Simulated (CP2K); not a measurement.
Consider 2-ethynylpyridine at its PBE geometry (Å).

```xyz
13

C     3.2726   -0.6993   -0.4122
C     2.0793   -0.5140   -0.2857
C     0.6782   -0.2696   -0.1181
C     0.2174    1.0374    0.1352
C    -1.1497    1.2454    0.3026
C    -2.0110    0.1500    0.2195
C    -1.4598   -1.1102   -0.0363
N    -0.1502   -1.3400   -0.2081
H     4.3203   -0.8796   -0.5286
H     0.9299    1.8584    0.1966
H    -1.5347    2.2465    0.4960
H    -3.0868    0.2642    0.3481
H    -2.1055   -1.9893   -0.1089
```

Method: CP2K XAS_TDP, all-electron GAPW, PBEh(45%), aug-cc-pVDZ, TDA, GW2X-corrected core level, no relativity.

**Question.** Predict the bright core excitations at the C K edge.

Leading lines: C1 287.22 eV, C2 287.41 eV, C3 287.59 eV, C4 286.95 eV, C5 287.03 eV and C6 286.92 eV. The leading line of an atom is its first one with 35 % of the strongest within 2.5 eV of its lowest line over the strength cut. Core ionisation energies at this level: C4 292.33, C6 292.28, C3 293.35, C5 292.72, C1 292.14 and C2 292.14 eV.

The first six lines of each atom computed with a strength over 0.0015:

```csv
atom,energy (eV),states,"strength, one atom",above the computed threshold
C1 (bonded to C and H),287.22,1,0.0412,
,288.12,1,0.0473,
,290.40,1,0.0057,
,291.02,1,0.0046,
,291.56,1,0.0026,
,291.67,1,0.0030,
C2 (bonded to 2 C),287.41,1,0.0264,
,287.94,1,0.0519,
,289.72,1,0.0025,
,290.45,1,0.0269,
,292.49,1,0.0024,yes
,293.55,1,0.0016,yes
C3 (bonded to 2 C and N),287.59,1,0.0484,
,291.60,1,0.0028,
,292.56,1,0.0017,
,292.63,1,0.0095,
,293.76,1,0.0046,yes
,294.19,1,0.0028,yes
C4 (bonded to 2 C and H),286.95,1,0.0504,
,290.31,1,0.0110,
,291.34,1,0.0031,
,291.94,1,0.0042,
,291.96,1,0.0036,
,292.82,1,0.0034,yes
C5 (bonded to 2 C and H),287.03,1,0.0530,
,290.51,1,0.0116,
,291.88,1,0.0029,
,292.29,1,0.0044,
,292.38,1,0.0020,
,292.70,1,0.0045,
C6 (bonded to 2 C and H),286.92,1,0.0476,
,290.13,1,0.0114,
,291.50,1,0.0018,
,291.77,1,0.0081,
,291.96,1,0.0022,
,292.25,1,0.0022,
```

Lines are vertical, at one geometry, with no vibrational structure. GW2X ionisation energies and lines can be off by 1 to 2 eV either way, and a good line position may hide errors that cancel. These values hold no scalar relativity, about 0.1 eV for C 1s. Rydberg lines, and the discretised continuum above threshold, depend on the basis and the box.

The run (CP2K, core-level spectrum, PBEh(45%), all-electron, C7H5N, 13 atoms, basis aug-cc-pVDZ) took 76 s on 2 threads of Arm Neoverse V1, shared host.

[Banner, clock and machine lines of the logs are left out without a mark of their own.]

[Logs are printed without paths, hosts, clocks, repeated set-up lines and the standing remarks that a program may print on its own settings, such as how far it seeks lower states.]

[Hosts, paths, dates, database ids (printed as entryN), source tags and the programs' standing remarks are cut or masked in the printed files.]
